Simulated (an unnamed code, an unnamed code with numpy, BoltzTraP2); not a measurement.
# Band extrema and thermoelectric coefficients of KLuSe2 (invented, CuAu-ordered zincblende type), part 3 of 3

Wanted: the gap, valleys, effective masses and constant-relaxation-time transport of KLuSe2 (invented, CuAu-ordered zincblende type).

unnamed code; DFT PBEsol, scalar-relativistic, plane waves, PAW.

So far, gap on the ground-state mesh (eV): step 2 (a first look on a coarse mesh) 1.51; step 3 (rough relaxation) 2.46; step 4 (relaxing the structure) 2.45; step 5 (tighter thresholds) 2.45; step 7 (effective masses) 2.45.

### Step 8. Boltzmann transport at constant relaxation time

Boltzmann transport with one relaxation time: doping only moves the chemical potential, and τ drops out of the Seebeck and Hall coefficients.

This step: DFT PBEsol, scalar-relativistic, plane waves, PAW (unnamed code with numpy post-processing).

Numbers from this step:

```
hole density-of-states mass at 300 K     : 8.2 m_e, all valleys
electron density-of-states mass at 300 K : 0.393 m_e, all valleys; rough where light
gap used                                 : 2.449 eV
```

Rigid bands, constant relaxation time; rows that the mesh does not resolve are left out; y agrees with x. Transport, by row, the first 40 of 48 rows:

| T (K) | doping (cm^-3, + holes) | mu - E_VBM (eV) | S x (uV/K) | S z (uV/K) | sigma/tau x (1/(Ω m s)) | sigma/tau z (1/(Ω m s)) | kappa_e/tau x (W/(m K s)) | kappa_e/tau z (W/(m K s)) | S² sigma/tau x (W/(m K² s)) | S² sigma/tau z (W/(m K² s)) | R_H, B along z (cm³/C) | Lorenz number (1e-8 V²/K²) | conductivity mass (m_e) | minority/majority carriers | mean S with tau ~ 1/DOS (uV/K) |
| --- | --- | --- | --- | --- | --- | --- | --- | --- | --- | --- | --- | --- | --- | --- | --- |
| 300 | -1.00e21 | 2.834 | -63.7 | -19.5 | 4.20e19 | 1.05e19 | 2.92e14 | 7.31e13 | 1.70e11 | 3.98e9 | -0.00737 | 2.32 | 0.895 | 1.40e-48 | 18.1 |
| 300 | -3.00e20 | 2.747 | -69.2 | -30.2 | 1.77e19 | 7.80e18 | 1.56e14 | 5.45e13 | 8.48e10 | 7.12e9 | -0.0228 | 2.83 | 0.587 | 1.40e-46 | 46.1 |
| 300 | -1.00e20 | 2.632 | -60.8 | -53.9 | 7.42e18 | 4.10e18 | 5.48e13 | 2.79e13 | 2.74e10 | 1.19e10 | -0.0627 | 2.42 | 0.446 | 3.60e-44 | -28.4 |
| 300 | -3.00e19 | 2.529 | -113.5 | -109.9 | 2.38e18 | 1.38e18 | 1.53e13 | 8.58e12 | 3.07e10 | 1.67e10 | -0.208 | 2.12 | 0.412 | 6.40e-42 | -75.6 |
| 300 | -1.00e19 | 2.476 | -187.1 | -184.5 | 8.15e17 | 4.80e17 | 4.83e12 | 2.76e12 | 2.85e10 | 1.63e10 | -0.624 | 1.96 | 0.401 | 1.50e-40 | -141.9 |
| 300 | -3.00e18 | 2.435 | -282.4 | -279.9 | 2.47e17 | 1.46e17 | 1.40e12 | 8.07e11 | 1.97e10 | 1.14e10 | -2.08 | 1.88 | 0.397 | 2.50e-39 | -232.9 |
| 300 | -1.00e18 | 2.404 | -374.6 | -372 | 8.24e16 | 4.88e16 | 4.62e11 | 2.67e11 | 1.16e10 | 6.76e9 | -6.25 | 1.86 | 0.396 | 2.50e-38 | -323.5 |
| 300 | -1.00e17 | 2.343 | -571.8 | -569.2 | 8.25e15 | 4.89e15 | 4.60e10 | 2.66e10 | 2.70e9 | 1.59e9 | -62.5 | 1.85 | 0.395 | 2.60e-36 | -520 |
| 300 | 1.00e17 | 0.2244 | 953.3 | 885.2 | 1.51e15 | 5.42e13 | 6.61e9 | 2.16e8 | 1.37e9 | 42500000 | 48.2 | 1.46 | 2.76 | 2.60e-36 | 923.7 |
| 300 | 1.00e18 | 0.1649 | 754.9 | 686.8 | 1.51e16 | 5.42e14 | 6.61e10 | 2.16e9 | 8.58e9 | 2.56e8 | 4.82 | 1.46 | 2.76 | 2.60e-38 | 725.3 |
| 300 | 3.00e18 | 0.1365 | 660.2 | 592.2 | 4.52e16 | 1.62e15 | 1.98e11 | 6.48e9 | 1.97e10 | 5.70e8 | 1.61 | 1.46 | 2.76 | 2.90e-39 | 630.7 |
| 300 | 1.00e19 | 0.1052 | 556.5 | 488.6 | 1.50e17 | 5.39e15 | 6.62e11 | 2.16e10 | 4.66e10 | 1.29e9 | 0.482 | 1.46 | 2.76 | 2.60e-40 | 527.2 |
| 300 | 3.00e19 | 0.0765 | 462 | 394.3 | 4.51e17 | 1.60e16 | 1.99e12 | 6.49e10 | 9.63e10 | 2.49e9 | 0.16 | 1.46 | 2.76 | 2.80e-41 | 433 |
| 300 | 1.00e20 | 0.0444 | 358.7 | 292.2 | 1.50e18 | 5.15e16 | 6.64e12 | 2.17e11 | 1.93e11 | 4.39e9 | 0.0478 | 1.47 | 2.77 | 2.50e-42 | 331.1 |
| 300 | 3.00e20 | 0.013 | 265.3 | 202.3 | 4.48e18 | 1.40e17 | 2.00e13 | 6.52e11 | 3.15e11 | 5.72e9 | 0.0157 | 1.49 | 2.79 | 2.40e-43 | 241.6 |
| 300 | 1.00e21 | -0.0284 | 165.7 | 118.7 | 1.46e19 | 3.51e17 | 6.78e13 | 2.18e12 | 4.00e11 | 4.95e9 | 0.0045 | 1.56 | 2.87 | 1.50e-44 | 153.7 |
| 600 | -1.00e21 | 2.82 | -105.4 | -36.7 | 4.14e19 | 9.77e18 | 5.60e14 | 1.18e14 | 4.60e11 | 1.32e10 | -0.00733 | 2.23 | 0.913 | 3.20e-24 | 33.9 |
| 600 | -3.00e20 | 2.703 | -130.1 | -67.1 | 1.61e19 | 6.37e18 | 2.82e14 | 7.66e13 | 2.72e11 | 2.86e10 | -0.0238 | 2.77 | 0.658 | 1.00e-22 | 6.9 |
| 600 | -1.00e20 | 2.597 | -146.7 | -110 | 6.62e18 | 3.32e18 | 1.17e14 | 3.84e13 | 1.43e11 | 4.02e10 | -0.0666 | 2.73 | 0.51 | 2.40e-21 | -57.8 |
| 600 | -3.00e19 | 2.495 | -208.3 | -185.9 | 2.19e18 | 1.19e18 | 3.40e13 | 1.29e13 | 9.50e10 | 4.13e10 | -0.215 | 2.42 | 0.455 | 5.70e-20 | -136.2 |
| 600 | -1.00e19 | 2.423 | -289.8 | -271.3 | 7.50e17 | 4.18e17 | 1.10e13 | 4.38e12 | 6.30e10 | 3.08e10 | -0.64 | 2.28 | 0.441 | 6.80e-19 | -220.1 |
| 600 | -3.00e18 | 2.355 | -388.9 | -371.6 | 2.27e17 | 1.28e17 | 3.24e12 | 1.32e12 | 3.44e10 | 1.76e10 | -2.13 | 2.23 | 0.436 | 8.50e-18 | -319.4 |
| 600 | -1.00e18 | 2.297 | -482.2 | -465.3 | 7.60e16 | 4.27e16 | 1.07e12 | 4.39e11 | 1.77e10 | 9.24e9 | -6.39 | 2.22 | 0.434 | 7.90e-17 | -412.8 |
| 600 | -1.00e17 | 2.177 | -680 | -663.3 | 7.61e15 | 4.28e15 | 1.07e11 | 4.39e10 | 3.52e9 | 1.88e9 | -63.8 | 2.21 | 0.434 | 8.00e-15 | -610.6 |
| 600 | 1.00e17 | 0.4986 | 1005 | 1025 | 1.33e15 | 3.68e13 | 8.24e9 | 6.38e8 | 1.34e9 | 38600000 | 49.1 | 1.06 | 3.13 | 8.00e-15 | 1007 |
| 600 | 1.00e18 | 0.3796 | 806.2 | 826.8 | 1.33e16 | 3.67e14 | 8.24e10 | 6.38e9 | 8.65e9 | 2.51e8 | 4.91 | 1.06 | 3.13 | 8.00e-17 | 808.3 |
| 600 | 3.00e18 | 0.3227 | 711.5 | 732.1 | 3.99e16 | 1.10e15 | 2.47e11 | 1.92e10 | 2.02e10 | 5.91e8 | 1.64 | 1.06 | 3.13 | 8.90e-18 | 713.6 |
| 600 | 1.00e19 | 0.2604 | 607.7 | 628.6 | 1.33e17 | 3.67e15 | 8.24e11 | 6.38e10 | 4.91e10 | 1.45e9 | 0.491 | 1.06 | 3.13 | 8.00e-19 | 609.9 |
| 600 | 3.00e19 | 0.2033 | 513 | 534.4 | 3.99e17 | 1.10e16 | 2.47e12 | 1.92e11 | 1.05e11 | 3.14e9 | 0.164 | 1.06 | 3.14 | 8.80e-20 | 515.4 |
| 600 | 1.00e20 | 0.1402 | 409.2 | 432.4 | 1.33e18 | 3.63e16 | 8.25e12 | 6.39e11 | 2.22e11 | 6.79e9 | 0.0492 | 1.06 | 3.14 | 7.80e-21 | 412 |
| 600 | 3.00e20 | 0.0808 | 314.2 | 342.6 | 3.95e18 | 1.07e17 | 2.48e13 | 1.92e12 | 3.90e11 | 1.25e10 | 0.0164 | 1.07 | 3.17 | 8.30e-22 | 318.5 |
| 600 | 1.00e21 | 0.0093 | 209.2 | 255.5 | 1.29e19 | 3.38e17 | 8.34e13 | 6.39e12 | 5.63e11 | 2.21e10 | 0.00497 | 1.11 | 3.25 | 6.20e-23 | 217.8 |
| 900 | -1.00e21 | 2.794 | -136.8 | -55 | 4.02e19 | 8.75e18 | 7.62e14 | 1.34e14 | 7.53e11 | 2.65e10 | -0.00729 | 2.06 | 0.947 | 5.60e-16 | 11.7 |
| 900 | -3.00e20 | 2.651 | -184.9 | -104.9 | 1.46e19 | 5.02e18 | 3.48e14 | 7.48e13 | 5.00e11 | 5.53e10 | -0.0244 | 2.5 | 0.74 | 1.20e-14 | -32.7 |
| 900 | -1.00e20 | 2.536 | -232.1 | -165.5 | 5.62e18 | 2.38e18 | 1.46e14 | 3.44e13 | 3.03e11 | 6.53e10 | -0.0713 | 2.67 | 0.62 | 1.60e-13 | -102.4 |
| 900 | -3.00e19 | 2.424 | -308.7 | -251.6 | 1.82e18 | 8.45e17 | 4.76e13 | 1.18e13 | 1.74e11 | 5.35e10 | -0.233 | 2.65 | 0.565 | 2.20e-12 | -191.5 |
| 900 | -1.00e19 | 2.332 | -394.1 | -340.4 | 6.23e17 | 2.97e17 | 1.62e13 | 4.11e12 | 9.68e10 | 3.44e10 | -0.694 | 2.63 | 0.548 | 2.20e-11 | -280.8 |
| 900 | -3.00e18 | 2.236 | -494.4 | -442 | 1.89e17 | 9.07e16 | 4.88e12 | 1.25e12 | 4.62e10 | 1.77e10 | -2.31 | 2.61 | 0.542 | 2.50e-10 | -382.4 |
| 900 | -1.00e18 | 2.15 | -588.1 | -536.1 | 6.31e16 | 3.04e16 | 1.63e12 | 4.18e11 | 2.18e10 | 8.74e9 | -6.91 | 2.61 | 0.54 | 2.30e-9 | -476.5 |
| 900 | -1.00e17 | 1.971 | -786.1 | -734.2 | 6.32e15 | 3.05e15 | 1.63e11 | 4.19e10 | 3.90e9 | 1.64e9 | -69.1 | 2.61 | 0.539 | 2.30e-7 | -674.7 |

Mean of the diagonal. The Seebeck coefficient by p-type doping:

| p-type doping (cm^-3) | 300 K (μV/K) | 600 K (μV/K) | 900 K (μV/K) |
| --- | --- | --- | --- |
| 1.0e17 | 931 | 1011 | 1052 |
| 1.0e18 | 732 | 813 | 854 |
| 3.0e18 | 638 | 718 | 759 |
| 1.0e19 | 534 | 615 | 656 |
| 3.0e19 | 439 | 520 | 561 |
| 1.0e20 | 336 | 417 | 457 |
| 3.0e20 | 244 | 324 | 363 |
| 1.0e21 | 150 | 225 | 260 |

The density of states has structure finer than the step of the table below, so its rows give means over 0.2 eV, whole bins alone (the curve runs from -1.5 to 3.94 eV). Peaks (eV: height): -1.32: 14.9, -1.12: 18.1, -0.74: 9.82, -0.32: 7.23, -0.10: 8.05, 3.60: 6.98.

The density of states by energy, zero at the valence-band maximum; means over each step:

| energy (eV) | density of states (states/eV/cell) |
| --- | --- |
| -1.4 | 8.73 |
| -1.2 | 10.4 |
| -1.0 | 3.64 |
| -0.8 | 6.66 |
| -0.6 | 3.00 |
| -0.4 | 3.89 |
| -0.2 | 4.75 |
| 0.0 | 2.60 |
| 0.2 | 0 |
| 0.4 | 0 |
| 0.6 | 0 |
| 0.8 | 0 |
| 1.0 | 0 |
| 1.2 | 0 |
| 1.4 | 0 |
| 1.6 | 0 |
| 1.8 | 0 |
| 2.0 | 0 |
| 2.2 | 0 |
| 2.4 | 0.00940 |
| 2.6 | 0.107 |
| 2.8 | 1.17 |
| 3.0 | 1.92 |
| 3.2 | 2.20 |
| 3.4 | 2.87 |
| 3.6 | 5.54 |
| 3.8 | 4.36 |

Settings: bands on 14×14×8 points, 1171 star functions (5 a point), sums on 81×81×48; no shift of the gap.

The thermal density-of-states mass of electrons, 0.39 mₑ, agrees with 0.39 mₑ from the curvature and the valley count.

### Step 9. BoltzTraP2

A public code on the same bands checks the own sums.

This step: DFT PBEsol, scalar-relativistic, plane waves, PAW; rigid bands, constant relaxation time (BoltzTraP2 26.3.1).

On the command line:

```
btp2 -vv -n 2 interpolate -m 5 -e -0.2 -E 0.2 boltztrap.boltztrap
btp2 -vv -n 2 integrate interpolation.bt2 300:1000:300
```

Numbers of over 12 decimals in the logs are rounded to 6 here.

The program printed:

```text
[... loader messages cut ...]
INFO    │ successfully loaded a VASP calculation
INFO    │ Fermi energy: 0.207796
INFO    │ Number of independent second-order linear response tensors: 2
INFO    │ Nvalence (before BANDANA) = 66.0
INFO    │ BANDANA output
INFO    │ 20 0.019510 0.021706 True
INFO    │ 21 0.021556 0.022083 True
INFO    │ 22 0.021748 0.022395 True
INFO    │ 23 0.022064 0.022776 True
INFO    │ 24 0.022109 0.022872 True
INFO    │ 25 0.022812 0.023337 True
INFO    │ 26 0.023068 0.023481 True
INFO    │ 27 0.070188 0.090639 True
INFO    │ 28 0.096082 0.117496 True
INFO    │ 29 0.110967 0.120181 True
INFO    │ 30 0.118793 0.138057 True
INFO    │ 31 0.129372 0.162791 True
INFO    │ 32 0.140105 0.162791 True
INFO    │ 33 0.252800 0.310748 True
INFO    │ 34 0.264654 0.322447 True
INFO    │ 35 0.294926 0.329531 True
INFO    │ 36 0.321414 0.346795 True
INFO    │ 37 0.329604 0.375579 True
INFO    │ 38 0.355968 0.401488 True
INFO    │ 39 0.365396 0.407941 True
INFO    │ 40 0.395614 0.424889 True
INFO    │ 41 0.406399 0.481463 True
INFO    │ Nvalence (after BANDANA chops off low and high lying bands) = 26.0
INFO    │ there are 180 irreducible k points in the input
INFO    │ 900 irreducible k points have been requested
INFO    │ 16 unique rotations
INFO    │ 14400 total k points in the sphere
INFO    │ 1100 irreducible k points have been generated
INFO    │ the interpolation took 0.0849 s
INFO    │ about to save the results to <dir>
INFO    │ saving the results took 0.0894 s
INFO    │ successfully loaded a BT2 calculation
INFO    │ Fermi energy: 0.207796
INFO    │ sucessfully loaded interpolation.bt2
INFO    │ rebuilding the bands took 0.458 s
INFO    │ computing the DOS took 0.206 s
INFO    │ smoothing the DOS took 0.000524 s
INFO    │ Temperatures: [300. 600. 900.]
INFO    │ Fermi level from DFT: 0.207796
INFO    │ Refined Fermi level: 0.207689
INFO    │ Intrinsic chemical potential for each T: [0.20768916 0.20768916 0.20768916]
INFO    │ Chemical potentials: [0.04585531 0.04632989 0.04680448 0.04727906 0.04775365 0.04822824
INFO    │  ...
INFO    │ computing the FD moments took 0.201 s
INFO    │ trace output file: interpolation.trace
INFO    │ conductivity/seebeck output file: interpolation.condtens
INFO    │ Hall coefficient output file: interpolation.halltens
INFO    │ JSON output file: interpolation.btj
```

Elapsed: 3.7 s, on 2 threads of Intel Xeon 6975P-C (Granite Rapids), shared host; peak memory 0.9 GiB.

Resolved: 1.6 or more steps of the interpolation mesh to the thermal or Fermi wavevector, and some 400 points in the thermal shell; interpolated between the rows of .condtens and .halltens to the stated doping; y agrees with x. Transport, by row:

| T (K) | doping (cm^-3, + holes) | mu - E_VBM (eV) | S x (uV/K) | S z (uV/K) | sigma/tau x (1/(Ω m s)) | sigma/tau z (1/(Ω m s)) | kappa_e/tau x (W/(m K s)) | kappa_e/tau z (W/(m K s)) | R_H xyz, B along z (cm³/C) | resolved by the mesh |
| --- | --- | --- | --- | --- | --- | --- | --- | --- | --- | --- |
| 300 | -1.00e21 | 2.835 | -67.8 | -19.5 | 4.20e19 | 1.06e19 | 2.86e14 | 7.31e13 | -0.00739 | yes |
| 300 | -3.00e20 | 2.747 | -65.4 | -31.7 | 1.83e19 | 7.74e18 | 1.51e14 | 5.39e13 | -0.0221 | no |
| 300 | -1.00e20 | 2.631 | -56.6 | -48.6 | 7.45e18 | 4.05e18 | 5.49e13 | 2.85e13 | -0.0625 | no |
| 300 | -3.00e19 | 2.53 | -115.8 | -111.9 | 2.38e18 | 1.42e18 | 1.53e13 | 8.60e12 | -0.208 | no |
| 300 | -1.00e19 | 2.476 | -189.5 | -188 | 7.88e17 | 4.73e17 | 4.90e12 | 2.79e12 | -0.646 | no |
| 300 | -1.00e18 | 2.403 | -370.6 | -373.8 | 7.94e16 | 4.69e16 | 4.88e11 | 2.71e11 | -6.51 | no |
| 300 | 1.00e18 | 0.1651 | 755.5 | 685 | 1.51e16 | 5.45e14 | 6.54e10 | 2.15e9 | 4.78 | yes |
| 300 | 1.00e19 | 0.1054 | 557.2 | 487 | 1.51e17 | 5.42e15 | 6.56e11 | 2.19e10 | 0.478 | yes |
| 300 | 3.00e19 | 0.0767 | 462.6 | 392.9 | 4.53e17 | 1.61e16 | 1.97e12 | 6.58e10 | 0.159 | yes |
| 300 | 1.00e20 | 0.0445 | 359.3 | 291 | 1.51e18 | 5.16e16 | 6.59e12 | 2.19e11 | 0.0476 | yes |
| 300 | 3.00e20 | 0.0131 | 265.7 | 201.8 | 4.50e18 | 1.40e17 | 1.99e13 | 6.58e11 | 0.0157 | yes |
| 300 | 1.00e21 | -0.0283 | 165.5 | 119 | 1.47e19 | 3.50e17 | 6.73e13 | 2.17e12 | 0.00458 | yes |
| 600 | -1.00e21 | 2.82 | -105.5 | -37.3 | 4.14e19 | 9.82e18 | 5.60e14 | 1.17e14 | -0.00733 | yes |
| 600 | -3.00e20 | 2.703 | -130.3 | -67.9 | 1.61e19 | 6.32e18 | 2.81e14 | 7.70e13 | -0.0237 | yes |
| 600 | -1.00e20 | 2.597 | -146.8 | -108.4 | 6.63e18 | 3.33e18 | 1.17e14 | 3.87e13 | -0.0665 | no |
| 600 | -3.00e19 | 2.495 | -209.8 | -185.5 | 2.18e18 | 1.20e18 | 3.38e13 | 1.28e13 | -0.215 | yes |
| 600 | -1.00e19 | 2.424 | -291.5 | -271.8 | 7.44e17 | 4.20e17 | 1.09e13 | 4.33e12 | -0.646 | yes |
| 600 | -1.00e18 | 2.297 | -483.5 | -466.1 | 7.51e16 | 4.26e16 | 1.07e12 | 4.34e11 | -6.46 | yes |
| 600 | 1.00e18 | 0.3797 | 805.7 | 825.9 | 1.34e16 | 3.67e14 | 8.20e10 | 6.32e9 | 4.95 | yes |
| 600 | 1.00e19 | 0.2606 | 607.3 | 628 | 1.34e17 | 3.67e15 | 8.23e11 | 6.37e10 | 0.495 | yes |
| 600 | 3.00e19 | 0.2035 | 512.6 | 533.9 | 4.00e17 | 1.10e16 | 2.47e12 | 1.91e11 | 0.165 | yes |
| 600 | 1.00e20 | 0.1404 | 408.8 | 431.9 | 1.33e18 | 3.63e16 | 8.24e12 | 6.39e11 | 0.0495 | yes |
| 600 | 3.00e20 | 0.0809 | 313.8 | 342.2 | 3.97e18 | 1.07e17 | 2.48e13 | 1.92e12 | 0.0165 | yes |
| 600 | 1.00e21 | 0.0094 | 208.7 | 255.3 | 1.29e19 | 3.37e17 | 8.35e13 | 6.39e12 | 0.00501 | yes |
| 900 | -1.00e21 | 2.794 | -136.7 | -55.4 | 4.03e19 | 8.75e18 | 7.62e14 | 1.33e14 | -0.00728 | yes |
| 900 | -3.00e20 | 2.651 | -184.9 | -105 | 1.46e19 | 5.00e18 | 3.47e14 | 7.52e13 | -0.0244 | yes |
| 900 | -1.00e20 | 2.536 | -232.5 | -164.9 | 5.63e18 | 2.39e18 | 1.46e14 | 3.46e13 | -0.0713 | yes |
| 900 | -3.00e19 | 2.424 | -309.6 | -251.2 | 1.82e18 | 8.47e17 | 4.74e13 | 1.18e13 | -0.233 | yes |
| 900 | -1.00e19 | 2.332 | -395.1 | -340.2 | 6.22e17 | 2.98e17 | 1.61e13 | 4.09e12 | -0.695 | yes |
| 900 | -1.00e18 | 2.15 | -589.1 | -535.9 | 6.29e16 | 3.05e16 | 1.62e12 | 4.16e11 | -6.93 | yes |
| 900 | 1.00e18 | 0.6071 | 825.3 | 910.6 | 1.18e16 | 4.22e14 | 8.82e10 | 9.06e9 | 5.81 | yes |
| 900 | 1.00e19 | 0.4284 | 626.9 | 712.4 | 1.18e17 | 4.22e15 | 8.84e11 | 9.08e10 | 0.581 | yes |
| 900 | 3.00e19 | 0.3429 | 532.2 | 617.9 | 3.52e17 | 1.27e16 | 2.65e12 | 2.72e11 | 0.194 | yes |
| 900 | 1.00e20 | 0.2486 | 428.2 | 514.9 | 1.17e18 | 4.22e16 | 8.86e12 | 9.05e11 | 0.0583 | yes |
| 900 | 3.00e20 | 0.1608 | 332.9 | 422.3 | 3.49e18 | 1.27e17 | 2.67e13 | 2.70e12 | 0.0196 | yes |
| 900 | 1.00e21 | 0.0579 | 227.1 | 324.6 | 1.13e19 | 4.32e17 | 8.99e13 | 8.80e12 | 0.00607 | yes |

Where its mesh resolves the carriers it lies within 3 µV/K of the own sums, in the mean over directions.

### Step 10. A request that does not fit

In this try the input is made faulty on purpose, to show what that does.

An input tried on the way.

This step: DFT PBEsol, scalar-relativistic, plane waves, PAW (unnamed code).

File input.yaml:

```yaml
crystal:
  lattice:
    - [4.3440003347, 0.0, 0.0]
    - [0.0, 4.3440003347, 0.0]
    - [0.0, 0.0, 7.6735894782]
  atoms:
    - { symbol: K, position: [0.0, 0.0, 0.0] }
    - { symbol: Lu, position: [0.5, 0.5, 0.5] }
    - { symbol: Se, position: [0.0, 0.5, 0.300826761] }
    - { symbol: Se, position: [0.5, 0.0, 0.699173239] }
kpoints:
  mp_grid: { grid: [6, 6, 4] }
hamiltonian:
  xc: pbesol
scf:
  occupations: { method: fixed }
output:
  forces: true
  stress: true
  eigenvalues: true
phonons:
  supercell: [2, 2, 2]
  carrier_mobility: { mesh: [33, 33, 33] }
```

On the command line:

```
dft run input.yaml --threads 2 --pin off --max-ram 5120MiB --backend cpu --events-out ev --progress --plain --runs-dir out
```

The program printed:

```text
Error: invalid value for `phonons.carrier_mobility.mesh`: [33, 33, 33] has a division that is odd or under 6; the run checks its convergence on every second point of the mesh, which must leave 3 or more along each axis but a sheet's normal: use [34, 34, 34]
```

Wall time 0.13 s (2 threads); peak memory 0.13 GiB.

The input was rejected at the start.

The program's message: “Error: invalid value for `phonons.carrier_mobility.mesh`: [33, 33, 33] has a division that is odd or under 6; the run checks its convergence on every second point of the mesh, which must leave 3 or mo …”

The fault put into the input: an odd carrier mesh; the run halves it to check convergence, so it must be even.

### Step 11. A request that does not fit, k-mesh 6×6×4

In this try the input is made faulty on purpose, to show what that does.

input.yaml, as its differences from that of step 10:

```diff
@@ -20,4 +20,2 @@
   eigenvalues: true
-phonons:
-  supercell: [2, 2, 2]
-  carrier_mobility: { mesh: [33, 33, 33] }
+  boltztrap: { nscf_kmesh: { kspacing: 0.1 } }
```

The program printed:

```text
Error: YAML parse error: error: line 21 column 28: expected sequence start
  --> <input>:21:28
   |
19 |   stress: true
20 |   eigenvalues: true
21 |   boltztrap: { nscf_kmesh: { kspacing: 0.1 } }
   |                            ^ expected sequence start
```

It took 0.02 s on 2 threads; peak memory 0.028 GiB.

The program refused the input before any cycle.

The program's message: “Error: YAML parse error: error: line 21 column 28: expected sequence start
  --> <input>:21:28
   |
19 |   stress: true
20 |   eigenvalues: true
21 |   boltztrap: { nscf_kmesh: { kspacing: 0.1 } } …”

The fault put into the input: a spacing typed where the band mesh wants three integers.

### Step 12. Results

```
gap                                                      : 2.449 eV, direct
valence-band maximum                                     : Γ
conduction-band minimum                                  : Γ
electron masses (mₑ)                                     : 0.333, 0.333, 0.543
hole masses along [100], from the top branch down (mₑ)   : 9.99, 0.453
hole masses along [001], from the top branch down (mₑ)   : 10.8, 10.8
Seebeck coefficient at 300 K, n-type 1e19 cm⁻³ (x, y, z) : -187, -187, -184 µV/K
Seebeck coefficient at 300 K, p-type 1e19 cm⁻³ (x, y, z) : 556, 556, 489 µV/K
```

In words: KLuSe2 (invented, CuAu-ordered zincblende type) has a direct gap of 2.45 eV at this level, from Γ to Γ, with conductivity masses of 0.38 mₑ (from the curvature) for electrons and 2.8 mₑ (thermal average) for holes. The conduction valley is anisotropic: its heaviest mass is 1.6 times its lightest. The valence top is 2-fold degenerate, so holes have several branches whose masses depend on direction. At 1e20 cm⁻³ and 300 K the power factor over τ is larger for holes, by a factor of 5.9; equal relaxation times are assumed, which favours heavy bands. BoltzTraP2 and the finer own interpolation differ by 0 µV/K in the median over 30 shared points, 3 at most. Between 1e17 and 1e18 cm⁻³ the Seebeck coefficient of holes falls by 198 µV/K, the (k/e) ln 10 = 198 µV/K a decade of a non-degenerate gas. At 300 K and 1e18 cm⁻³ the holes give a Lorenz number of 1.46e-8 V²/K², against 1.86e-8 for one parabolic band: bands that are flat along one direction or narrow against kT pull it down (1.49e-8 in two dimensions). Semilocal functionals usually give gaps that are too small, and light masses that are too light along with them. Spin–orbit coupling is left out, which can shift and split bands of the heavier elements. The structure was built on a prototype and is not known to exist; its stability against other structures was not tested.

[Launcher and loader lines and one remark on files are left out of these logs.]

[Logs are printed without paths, hosts, clocks, repeated set-up lines and the standing remarks that a program may print on its own settings, such as how far it seeks lower states.]

[Hosts, paths, dates, database ids (printed as entryN), source tags and the programs' standing remarks are cut or masked in the printed files.]
